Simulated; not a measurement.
Computed results, one entry a study.

```json
{"subject": "W(100) + 4 layers Mo(100) / 5.0 Å vacuum / W(100) under bias", "lattice_ang": [[3.1648, 0.0, 0.0], [0.0, 3.1648, 0.0], [0.0, 0.0, 69.5439]], "atoms": [["W", 0.0, 0.0, 0.1007], ["W", 0.5, 0.5, 0.1234], ["W", 0.0, 0.0, 0.1462], ["W", 0.5, 0.5, 0.1689], ["W", 0.0, 0.0, 0.1917], ["W", 0.5, 0.5, 0.2144], ["W", 0.0, 0.0, 0.2372], ["W", 0.5, 0.5, 0.2599], ["W", 0.0, 0.0, 0.2827], ["W", 0.5, 0.5, 0.3054], ["W", 0.0, 0.0, 0.3282], ["W", 0.5, 0.5, 0.3509], ["W", 0.0, 0.0, 0.3737], ["W", 0.5, 0.5, 0.3965], ["W", 0.0, 0.0, 0.4192], ["Mo", 0.5, 0.5, 0.4418], ["Mo", 0.0, 0.0, 0.4641], ["Mo", 0.5, 0.5, 0.4865], ["Mo", 0.0, 0.0, 0.5089], ["W", 0.0, 0.0, 0.5808], ["W", 0.5, 0.5, 0.6035], ["W", 0.0, 0.0, 0.6263], ["W", 0.5, 0.5, 0.6491], ["W", 0.0, 0.0, 0.6718], ["W", 0.5, 0.5, 0.6946], ["W", 0.0, 0.0, 0.7173], ["W", 0.5, 0.5, 0.7401], ["W", 0.0, 0.0, 0.7628], ["W", 0.5, 0.5, 0.7856], ["W", 0.0, 0.0, 0.8083], ["W", 0.5, 0.5, 0.8311], ["W", 0.0, 0.0, 0.8538], ["W", 0.5, 0.5, 0.8766], ["W", 0.0, 0.0, 0.8993]], "method": "plane-wave DFT, PBE, PAW files; density and current solved under bias between two reservoirs (Landauer), atoms on ideal sites (and 1 further level or step)", "program": "unnamed code", "settings_of_one_run": "cutoff 420 eV, 6×6×1 k-mesh, Fermi-Dirac occupations, smearing width 0.1 eV, lead face W(100), overlayer Mo(100), overlayer layers 4, gap 5 A, plane to plane", "cost": "1 run, 52 min in all on 4 threads of Arm Neoverse V1, shared host (the runs of this entry)", "notes": "The program’s warnings: xc potential rough in thin density. Spin-orbit coupling is left out, which matters for W.", "results": {"conductance_at_0_v": "9.8e13 S/m²", "current_density_at_minus_1_v": "-8.42e13 A/m²", "current_density_at_minus_0p5_v": "-4.73e13 A/m²", "current_density_at_0p5_v": "4.76e13 A/m²", "current_density_at_1_v": "6.96e13 A/m²", "voltage_drop_at_1_v": "0.937 V"}}
```

[Logs are printed without paths, hosts, clocks, repeated set-up lines and the standing remarks that a program may print on its own settings, such as how far it seeks lower states.]

[Hosts, paths, dates, database ids (printed as entryN), source tags and the programs' standing remarks are cut or masked in the printed files.]
